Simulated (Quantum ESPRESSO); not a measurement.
# Tuning the work function of Rh(111), part 4 of 8

Aim: how a monolayer of each of several elements shifts the work function of Rh(111).

Quantum ESPRESSO 7.5; plane-wave DFT, PBE, GBRV ultrasoft pseudopotentials.

So far. Step 5 (Projected density of states, clean face): The atomic orbitals miss 0.1 % of the occupied states; for empty states the projections can miss much more. Step 6 (Relaxation with pw.x, C overlayer): The relaxation lowers the energy by 91 meV an atom. On the free atoms the largest force ends at 0.011 eV/Å.

### 7. Self-consistent run, C overlayer

File C.esm.in:

```
&control
  prefix = 'C.esm'
  outdir = './out'
  pseudo_dir = './pseudo'
  calculation = 'scf'
  tprnfor = .true.
/
&system
  ibrav = 0
  nat = 6
  ntyp = 2
  ecutwfc = 40
  ecutrho = 200
  occupations = 'smearing'
  smearing = 'mv'
  degauss = 0.02
  assume_isolated = 'esm'
  esm_bc = 'bc1'
/
&electrons
  conv_thr = 1e-07
  mixing_beta = 0.4
  electron_maxstep = 120
  mixing_mode = 'local-TF'
/
ATOMIC_SPECIES
  Rh  102.9055  rh_pbe_v1.4.uspp.F.UPF
  C   12.0110  c_pbe_v1.2.uspp.F.UPF
CELL_PARAMETERS angstrom
  2.68700576850888 0.00000000000000 0.00000000000000
  1.34350288425444 2.32701525564402 0.00000000000000
  0.00000000000000 0.00000000000000 27.77572409168231
ATOMIC_POSITIONS crystal
  Rh  0.666666666700 0.666666666700 -0.183705336500
  Rh  0.000000000000 0.000000000000 -0.104717979900
  Rh  0.333333333300 0.333333333300 -0.025730623300
  Rh  0.666666666700 0.666666666700 0.053293231900
  Rh  0.000000000000 0.000000000000 0.141071336000
  C   0.333333333300 0.333333333300 0.183705336500
K_POINTS automatic
  12 12 1 0 0 0
```

Launch:

```
$ OMP_NUM_THREADS=1 mpirun -n 4 pw.x -nk 4 -in C.esm.in > C.esm.out
```

The log of the run:

```text
[banner, memory and clock lines left out]
Program PWSCF v.7.5 starts
[citation notice left out]

[...]
Message from routine setup:
[...]
bravais-lattice index     =            0
     lattice parameter (alat)  =       5.0777  a.u.
     unit-cell volume          =    1172.0060 (a.u.)^3
     number of atoms/cell      =            6
     number of atomic types    =            2
     number of electrons       =        79.00
     number of Kohn-Sham states=           48
     kinetic-energy cutoff     =      40.0000  Ry
     charge density cutoff     =     200.0000  Ry
     scf convergence threshold =      1.0E-07
     mixing beta               =       0.4000
     number of iterations used =            8  local-TF  mixing
     Exchange-correlation= SLA  PW   PBE  PBE
                           (   1   4   3   4   0   0   0)

     Effective Screening Medium Method
     Boundary Conditions: Vacuum-Slab-Vacuum
     total charge in unit cell        =   0.0000
     grid points for fit at edges     =        4

[...]
PseudoPot. # 1 for Rh read from file:
     ./pseudo/rh_pbe_v1.4.uspp.F.UPF
     Pseudo is Ultrasoft + core correction, Zval = 15.0
     Generated by new atomic code, or converted to UPF format
     Using radial grid of  969 points,  7 beta functions with:
                l(1) =   0
                l(2) =   0
                l(3) =   1
                l(4) =   1
                l(5) =   2
                l(6) =   2
                l(7) =   2
     Q(r) pseudized with  8 coefficients,  rinner =    1.200   1.200   1.200
                                                       1.200   1.200

     PseudoPot. # 2 for C  read from file:
     ./pseudo/c_pbe_v1.2.uspp.F.UPF
     Pseudo is Ultrasoft + core correction, Zval =  4.0
     Generated by new atomic code, or converted to UPF format
     Using radial grid of  721 points,  4 beta functions with:
                l(1) =   0
                l(2) =   0
                l(3) =   1
                l(4) =   1
     Q(r) pseudized with  8 coefficients,  rinner =    1.100   1.100   1.100

     atomic species   valence    mass     pseudopotential
     Rh               15.00   102.90550     Rh( 1.00)
     C                 4.00    12.01100     C ( 1.00)

      6 Sym. Ops. (no inversion) found

[...]
number of k points=    19  Marzari-Vanderbilt smearing, width (Ry)=  0.0200
[...]
Dense  grid:    56109 G-vectors     FFT dimensions: (  24,  24, 240)

     Smooth grid:    39961 G-vectors     FFT dimensions: (  24,  24, 216)

     Initial potential from superposition of free atoms

     starting charge      76.4995, renormalised to      79.0000

     negative rho (up, down):  2.895E-01 0.000E+00
     Starting wfcs are   64 randomized atomic wfcs

     per-process dynamical memory:    71.4 Mb

     Self-consistent Calculation

     iteration #  1     ecut=    40.00 Ry     beta= 0.40
     Davidson diagonalization with overlap
     c_bands:  2 eigenvalues not converged
     c_bands:  3 eigenvalues not converged
     ethr =  1.00E-02,  avg # of iterations =  7.3

     negative rho (up, down):  3.126E-01 0.000E+00

     total energy              =    -865.42562666 Ry
     estimated scf accuracy    <     488.69247864 Ry

     iteration #  2     ecut=    40.00 Ry     beta= 0.40
[...]
negative rho (up, down):  3.228E-01 0.000E+00

[...]
total energy              =    -865.48834823 Ry
     estimated scf accuracy    <      86.64484820 Ry

     iteration #  3     ecut=    40.00 Ry     beta= 0.40
[...]
negative rho (up, down):  3.218E-01 0.000E+00

[...]
total energy              =    -866.57968221 Ry
     estimated scf accuracy    <      14.31434475 Ry

     iteration #  4     ecut=    40.00 Ry     beta= 0.40
[...]
negative rho (up, down):  3.221E-01 0.000E+00

[...]
total energy              =    -866.52619675 Ry
     estimated scf accuracy    <       7.63415124 Ry

     iteration #  5     ecut=    40.00 Ry     beta= 0.40
[...]
negative rho (up, down):  3.232E-01 0.000E+00

[...]
total energy              =    -866.17476125 Ry
     estimated scf accuracy    <       6.78607245 Ry

     iteration #  6     ecut=    40.00 Ry     beta= 0.40
[...]
negative rho (up, down):  3.244E-01 0.000E+00

[...]
total energy              =    -866.13834674 Ry
     estimated scf accuracy    <       4.73682979 Ry

[...]
iteration # 42     ecut=    40.00 Ry     beta= 0.40
[...]
negative rho (up, down):  2.993E-01 0.000E+00

[...]
total energy              =    -867.20453856 Ry
     estimated scf accuracy    <       0.00000043 Ry

     iteration # 43     ecut=    40.00 Ry     beta= 0.40
[...]
negative rho (up, down):  2.993E-01 0.000E+00

[...]
total energy              =    -867.20453773 Ry
     estimated scf accuracy    <       0.00000053 Ry

     iteration # 44     ecut=    40.00 Ry     beta= 0.40
[...]
negative rho (up, down):  2.993E-01 0.000E+00

[...]
total energy              =    -867.20452572 Ry
     estimated scf accuracy    <       0.00000012 Ry

     iteration # 45     ecut=    40.00 Ry     beta= 0.40
[...]
negative rho (up, down):  2.994E-01 0.000E+00

[...]
End of self-consistent calculation

          k = 0.0000 0.0000 0.0000 (  4977 PWs)   bands (ev):

   -53.1204 -52.7871 -52.7871 -52.5737 -52.2394 -52.0220 -52.0220 -51.9713
   -51.9713 -51.8098 -51.7058 -51.7058 -51.6671 -51.5861 -51.5861 -18.5625
   -13.0609 -12.3671 -12.0076 -11.5240 -11.1953 -10.4260 -10.4260  -9.1025
    -8.6896  -8.5508  -8.5508  -8.4367  -8.4367  -8.3008  -8.2061  -8.2061
    -7.9516  -7.9516  -7.5979  -7.5979  -6.7521  -6.5350  -6.5350  -6.2801
    -6.2801  -5.6166  -5.6166  -5.1470  -5.1070  -5.1070  -4.7226  -0.6698

          k = 0.0000 0.0962 0.0000 (  4925 PWs)   bands (ev):

   -53.1139 -52.8293 -52.7970 -52.5624 -52.2424 -52.0549 -52.0328 -52.0132
   -51.9792 -51.8054 -51.7426 -51.7146 -51.6644 -51.6227 -51.5950 -18.4292
   -12.8247 -12.1987 -11.7974 -11.3209 -10.9750 -10.6509 -10.2860  -9.2268
    -8.8129  -8.7146  -8.6402  -8.3735  -8.3071  -8.3005  -8.2584  -8.0789
    -8.0379  -7.8005  -7.6085  -7.6075  -7.3125  -6.6644  -6.6601  -6.2446
    -6.2209  -5.9643  -5.6119  -5.2022  -5.0929  -4.6426  -3.5468  -0.9712

[...]
the Fermi energy is    -5.5237 ev

!    total energy              =    -867.20448654 Ry
     estimated scf accuracy    <       0.00000008 Ry
     smearing contrib. (-TS)   =      -0.00106505 Ry
     internal energy E=F+TS    =    -867.20342149 Ry

     The total energy is F=E-TS. E is the sum of the following terms:
     one-electron contribution =   25637.77943691 Ry
     hartree contribution      =  -12824.68432083 Ry
     xc contribution           =    -153.18030660 Ry
     ewald contribution        =  -13527.11823096 Ry

     convergence has been achieved in  45 iterations

     negative rho (up, down):  2.994E-01 0.000E+00

     Forces acting on atoms (cartesian axes, Ry/au):

     atom    1 type  1   force =     0.00000000    0.00000000    0.00410761
     atom    2 type  1   force =     0.00000000    0.00000000   -0.00809445
     atom    3 type  1   force =     0.00000000    0.00000000    0.00442252
     atom    4 type  1   force =     0.00000000    0.00000000   -0.00028702
     atom    5 type  1   force =     0.00000000    0.00000000   -0.00006712
     atom    6 type  2   force =     0.00000000    0.00000000    0.00019488

     Total force =     0.010103     Total SCF correction =     0.003205
     SCF correction compared to forces is large: reduce conv_thr to get better values

[...]
```

Wall time 2.5 min (4 MPI ranks of Arm Neoverse V1, shared host); peak memory 0.66 GiB; 10 min of CPU time.

Read from the output:

```
free energy                                                    : -11798.9181 eV
Fermi energy                                                   : -5.524 eV
vacuum line at the lower end of the cell, over the Fermi level : 5.164 eV
vacuum line at the upper end of the cell, over the Fermi level : 5.884 eV
```

The potential energy, planar mean oscillates, so the rows of the table below give means over windows of 2.2 Å about each position, cut where the curve ends. Its maxima inside the range that stand out by 2 % of the span (Å: eV): -4.0: -0.665, -1.9: -0.884, 0.3: -0.762, 2.7: 0.764, 4.8: -11.5. Its minima: -5.1: -18.9, -2.9: -19.2, -0.7: -19.2, 1.5: -19.0, 3.9: -20.2, 5.0: -12.3.

Electrostatic potential energy of an electron; zero at the Fermi level. Table of potential energy, planar mean by z; means over each step:

z (Å), potential energy, planar mean (eV) and a bar from the least value:
```
   -12.79        5.2 #############################
   -10.59        5.2 #############################
    -8.39        5.1 #############################
    -6.19       -2.7 ###############
    -3.99       -9.9 ##
    -1.79      -10.0 ##
     0.41       -9.9 ##
     2.61       -7.8 ######
     4.81      -11.1 
     7.01        5.5 #############################
     9.21        5.9 ##############################
    11.41        5.9 ##############################
    13.61        5.9 ##############################
```

The covered face stands at 5.88 eV against 5.17 eV when clean.

Inside the slab this potential holds the local part of the pseudopotentials, which can be repulsive at the nuclei; only its value in the vacuum has a meaning of its own.

### 8. Projected density of states, C overlayer

File C.pdos.in:

```
&projwfc
  prefix = 'C.esm'
  outdir = './out'
  filpdos = 'C.pdos'
  Emin = -13.524
  Emax = -1.524
  DeltaE = 0.1
  ngauss = 0
  degauss = 0.01
/
```

Launch:

```
$ OMP_NUM_THREADS=1 mpirun -n 4 projwfc.x -in C.pdos.in > C.pdos.out
```

The log of the run:

```text
[banner, memory and clock lines left out]
Program PROJWFC v.7.5 starts

          URL

     ./out/C.esm.save/

     IMPORTANT: XC functional enforced from input :
     Exchange-correlation= PBE
                           (   1   4   3   4   0   0   0)
     Any further DFT definition will be discarded
     Please, verify this is what you really want

     negative rho (up, down):  2.994E-01 0.000E+00

     Gaussian broadening (read from input): ngauss,degauss=   0    0.010000

     Calling projwave ....
     one sub-group per band group will be used

     linear algebra parallelized on   4 procs

  Problem Sizes
  natomwfc =           64
  nx       =           32
  nbnd     =           48
  nkstot   =           19
  npwx     =         1329
  nkb      =          123

     Atomic states used for projection
     (read from pseudopotential files):

     state #   1: atom   1 (Rh ), wfc  1 (l=1 m= 1)
     state #   2: atom   1 (Rh ), wfc  1 (l=1 m= 2)
     state #   3: atom   1 (Rh ), wfc  1 (l=1 m= 3)
     state #   4: atom   1 (Rh ), wfc  2 (l=2 m= 1)
     state #   5: atom   1 (Rh ), wfc  2 (l=2 m= 2)
     state #   6: atom   1 (Rh ), wfc  2 (l=2 m= 3)
     state #   7: atom   1 (Rh ), wfc  2 (l=2 m= 4)
     state #   8: atom   1 (Rh ), wfc  2 (l=2 m= 5)
     state #   9: atom   1 (Rh ), wfc  3 (l=0 m= 1)
     state #  10: atom   1 (Rh ), wfc  4 (l=1 m= 1)
     state #  11: atom   1 (Rh ), wfc  4 (l=1 m= 2)
     state #  12: atom   1 (Rh ), wfc  4 (l=1 m= 3)
     state #  13: atom   2 (Rh ), wfc  1 (l=1 m= 1)
     state #  14: atom   2 (Rh ), wfc  1 (l=1 m= 2)
     state #  15: atom   2 (Rh ), wfc  1 (l=1 m= 3)
     state #  16: atom   2 (Rh ), wfc  2 (l=2 m= 1)
     state #  17: atom   2 (Rh ), wfc  2 (l=2 m= 2)
     state #  18: atom   2 (Rh ), wfc  2 (l=2 m= 3)
     state #  19: atom   2 (Rh ), wfc  2 (l=2 m= 4)
     state #  20: atom   2 (Rh ), wfc  2 (l=2 m= 5)
     state #  21: atom   2 (Rh ), wfc  3 (l=0 m= 1)
     state #  22: atom   2 (Rh ), wfc  4 (l=1 m= 1)
     state #  23: atom   2 (Rh ), wfc  4 (l=1 m= 2)
     state #  24: atom   2 (Rh ), wfc  4 (l=1 m= 3)
     state #  25: atom   3 (Rh ), wfc  1 (l=1 m= 1)
     state #  26: atom   3 (Rh ), wfc  1 (l=1 m= 2)
     state #  27: atom   3 (Rh ), wfc  1 (l=1 m= 3)
     state #  28: atom   3 (Rh ), wfc  2 (l=2 m= 1)
     state #  29: atom   3 (Rh ), wfc  2 (l=2 m= 2)
     state #  30: atom   3 (Rh ), wfc  2 (l=2 m= 3)
     state #  31: atom   3 (Rh ), wfc  2 (l=2 m= 4)
     state #  32: atom   3 (Rh ), wfc  2 (l=2 m= 5)
     state #  33: atom   3 (Rh ), wfc  3 (l=0 m= 1)
     state #  34: atom   3 (Rh ), wfc  4 (l=1 m= 1)
     state #  35: atom   3 (Rh ), wfc  4 (l=1 m= 2)
     state #  36: atom   3 (Rh ), wfc  4 (l=1 m= 3)
     state #  37: atom   4 (Rh ), wfc  1 (l=1 m= 1)
     state #  38: atom   4 (Rh ), wfc  1 (l=1 m= 2)
     state #  39: atom   4 (Rh ), wfc  1 (l=1 m= 3)
     state #  40: atom   4 (Rh ), wfc  2 (l=2 m= 1)
     state #  41: atom   4 (Rh ), wfc  2 (l=2 m= 2)
     state #  42: atom   4 (Rh ), wfc  2 (l=2 m= 3)
     state #  43: atom   4 (Rh ), wfc  2 (l=2 m= 4)
     state #  44: atom   4 (Rh ), wfc  2 (l=2 m= 5)
     state #  45: atom   4 (Rh ), wfc  3 (l=0 m= 1)
     state #  46: atom   4 (Rh ), wfc  4 (l=1 m= 1)
     state #  47: atom   4 (Rh ), wfc  4 (l=1 m= 2)
     state #  48: atom   4 (Rh ), wfc  4 (l=1 m= 3)
     state #  49: atom   5 (Rh ), wfc  1 (l=1 m= 1)
     state #  50: atom   5 (Rh ), wfc  1 (l=1 m= 2)
     state #  51: atom   5 (Rh ), wfc  1 (l=1 m= 3)
     state #  52: atom   5 (Rh ), wfc  2 (l=2 m= 1)
     state #  53: atom   5 (Rh ), wfc  2 (l=2 m= 2)
     state #  54: atom   5 (Rh ), wfc  2 (l=2 m= 3)
     state #  55: atom   5 (Rh ), wfc  2 (l=2 m= 4)
     state #  56: atom   5 (Rh ), wfc  2 (l=2 m= 5)
     state #  57: atom   5 (Rh ), wfc  3 (l=0 m= 1)
     state #  58: atom   5 (Rh ), wfc  4 (l=1 m= 1)
     state #  59: atom   5 (Rh ), wfc  4 (l=1 m= 2)
     state #  60: atom   5 (Rh ), wfc  4 (l=1 m= 3)
     state #  61: atom   6 (C  ), wfc  1 (l=0 m= 1)
     state #  62: atom   6 (C  ), wfc  2 (l=1 m= 1)
     state #  63: atom   6 (C  ), wfc  2 (l=1 m= 2)
     state #  64: atom   6 (C  ), wfc  2 (l=1 m= 3)

[... projections of each state ...]
Lowdin Charges:

     Atom #   1: total charge =  14.9764, s =  0.3379,
     Atom #   1: total charge =  14.9764, p =  6.7824, pz=  2.1843, px=  2.2990, py=  2.2990,
     Atom #   1: total charge =  14.9764, d =  7.8562, dz2=  1.5465, dxz=  1.6490, dyz=  1.6490, dx2-y2=  1.5058, dxy=  1.5058,
     Atom #   2: total charge =  14.9950, s =  0.2855,
     Atom #   2: total charge =  14.9950, p =  6.9352, pz=  2.3189, px=  2.3082, py=  2.3082,
     Atom #   2: total charge =  14.9950, d =  7.7742, dz2=  1.5204, dxz=  1.5702, dyz=  1.5702, dx2-y2=  1.5567, dxy=  1.5567,
     Atom #   3: total charge =  14.9795, s =  0.2823,
     Atom #   3: total charge =  14.9795, p =  6.9194, pz=  2.3112, px=  2.3041, py=  2.3041,
     Atom #   3: total charge =  14.9795, d =  7.7778, dz2=  1.4834, dxz=  1.5868, dyz=  1.5868, dx2-y2=  1.5603, dxy=  1.5603,
     Atom #   4: total charge =  15.0358, s =  0.2878,
     Atom #   4: total charge =  15.0358, p =  6.9099, pz=  2.2927, px=  2.3086, py=  2.3086,
     Atom #   4: total charge =  15.0358, d =  7.8382, dz2=  1.5561, dxz=  1.6245, dyz=  1.6245, dx2-y2=  1.5165, dxy=  1.5165,
     Atom #   5: total charge =  15.1057, s =  0.2753,
     Atom #   5: total charge =  15.1057, p =  7.0577, pz=  2.3719, px=  2.3429, py=  2.3429,
     Atom #   5: total charge =  15.1057, d =  7.7727, dz2=  1.5297, dxz=  1.5434, dyz=  1.5434, dx2-y2=  1.5781, dxy=  1.5781,
     Atom #   6: total charge =   3.8101, s =  1.3253,
     Atom #   6: total charge =   3.8101, p =  2.4849, pz=  0.8696, px=  0.8076, py=  0.8076,
     Atom #   6: total charge =   3.8101, d =  0.0000, dz2=  0.0000, dxz=  0.0000, dyz=  0.0000, dx2-y2=  0.0000, dxy=  0.0000,
     Spilling Parameter:   0.0012

Note: The following floating-point exceptions are signalling: IEEE_DIVIDE_BY_ZERO IEEE_UNDERFLOW_FLAG
Note: The following floating-point exceptions are signalling: IEEE_DIVIDE_BY_ZERO IEEE_UNDERFLOW_FLAG
Note: The following floating-point exceptions are signalling: IEEE_DIVIDE_BY_ZERO IEEE_UNDERFLOW_FLAG
Note: The following floating-point exceptions are signalling: IEEE_DIVIDE_BY_ZERO IEEE_UNDERFLOW_FLAG
```

Wall time 1.5 s (4 MPI ranks); peak memory 0.1 GiB.

Read from the output:

- spilling of the projection: 0.0012

Projected DOS an atom over height of the atomic layer and energy from the Fermi level. Columns are the atomic layers from the bottom up.

Ten even steps from '_' (0.00 states/eV) to '@' (2.36 states/eV), each cell a mean:
```
......::....
==++++==::::
%%%%%%**--==
##++==##::::
%%++++%%--..
%%==++++--::
##++****--..
##++++**==__
@@****##++..
%%@@%%%%--__
++**##**--__
==++**++==__
==++++++**::
++**++++@@::
**##**++@@::
--%%%%****..
..++**--::__
__....__..__
________**--
________==::
________..__
____________
```
Columns: height of the atomic layer (Å) from -5.10 to 5.10 (not evenly spaced); rows upwards: energy from the Fermi level (eV) from -8.00 to 1.30.

The atomic orbitals miss 0.1 % of the occupied states; for empty states the projections can miss much more.

(Part 4 of 8 ends here.)

[Logs are printed without paths, hosts, clocks, repeated set-up lines and the standing remarks that a program may print on its own settings, such as how far it seeks lower states.]

[Hosts, paths, dates, database ids (printed as entryN), source tags and the programs' standing remarks are cut or masked in the printed files.]

[Maps of the electrostatic potential energy from the unnamed code leave out the sawtooth potential of an applied field or a dipole correction, so their vacuum need not be flat; planar profiles and work functions include it.]
